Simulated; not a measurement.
Records of electronic-structure calculations.

## Structural relaxation of TiO2(101) slab with HCOO (112 atoms)

The cell holds 112 atoms: 36 Ti, 74 O, 1 C and 1 H. Cell: a = 11.355 Å, b = 10.239 Å, c = 25.026 Å, α = 90.0°, β = 90.0°, γ = 90.0°. It derives from TiO2 (anatase). anatase TiO2 (cell 3.785, 3.785, 9.514, 90, 90, 90), (101) slab of 3 repeat layers, 3 x 1 surface cells, 12 A of vacuum; atoms within 3.17 A of the bottom held; 1 HCOO on bridge sites; displaced by a Gaussian of 0.03 A; then relaxed. Regions: slab, 108 atoms (36 Ti and 72 O); HCOO adsorbates, 4 atoms (1 C, 2 O and 1 H). Vacuum lies along c.

```yaml
method: Kohn-Sham DFT, PBE+D3(BJ), PAW (set soft_1), plane waves
program: unnamed code
settings_of_one_run: cutoff 420 eV, 1×1×1 k-mesh, Gaussian occupations, smearing width 0.025 eV, threads 4, repeats 1×1×1, PAW set soft 1
cost: 3 runs, 76 min in all on 4 threads of Arm Neoverse V1, shared host (the runs of this entry)
notes: In doubt: warnings of the run leave room for a lower electronic state (in some of the runs), so energies may not be the lowest and differences between runs may mislead. This run has no spin polarisation although its electron count is odd. One k-point samples the zone, so gaps and level spacings can miss the band edges. The program’s warnings: xc potential rough in thin density. Levels near the Fermi energy are neither full nor empty under the smearing, so no gap is quoted. The main run has no spin polarisation, so moments on Ti can’t form in it, and no Hubbard term. The electron count is odd and the run has no spin polarisation, so levels at the top are partly filled by construction. The Brillouin zone is sampled at Γ only, in a cell whose shortest periodic width is 10 Å, which is coarse for a cell with partly filled levels.
energy_change_in_the_relaxation: -65.64 meV/atom
r_m_s_displacement: 0.4269 Å
largest_displacement: 2.888 Å
free_energy_per_atom: -1182.1598 eV/atom
r_m_s_force_component: 0.8135 eV/Å
wall_time_of_the_3_dft_runs: 76 min
```

Relaxation lowers the energy by 65.6 meV/atom and moves atoms by 0.43 Å r.m.s.; the r.m.s. force component goes from 1.2 to 0.81 eV/Å, held atoms included. By the final cutoffs 0 of 207 bonded pairs parted and 2 joined. First to last step the energy falls by 7.352 eV; the largest move, 2.89 Å, is that of O110.

[Logs are printed without paths, hosts, clocks, repeated set-up lines and the standing remarks that a program may print on its own settings, such as how far it seeks lower states.]

[Hosts, paths, dates, database ids (printed as entryN), source tags and the programs' standing remarks are cut or masked in the printed files.]
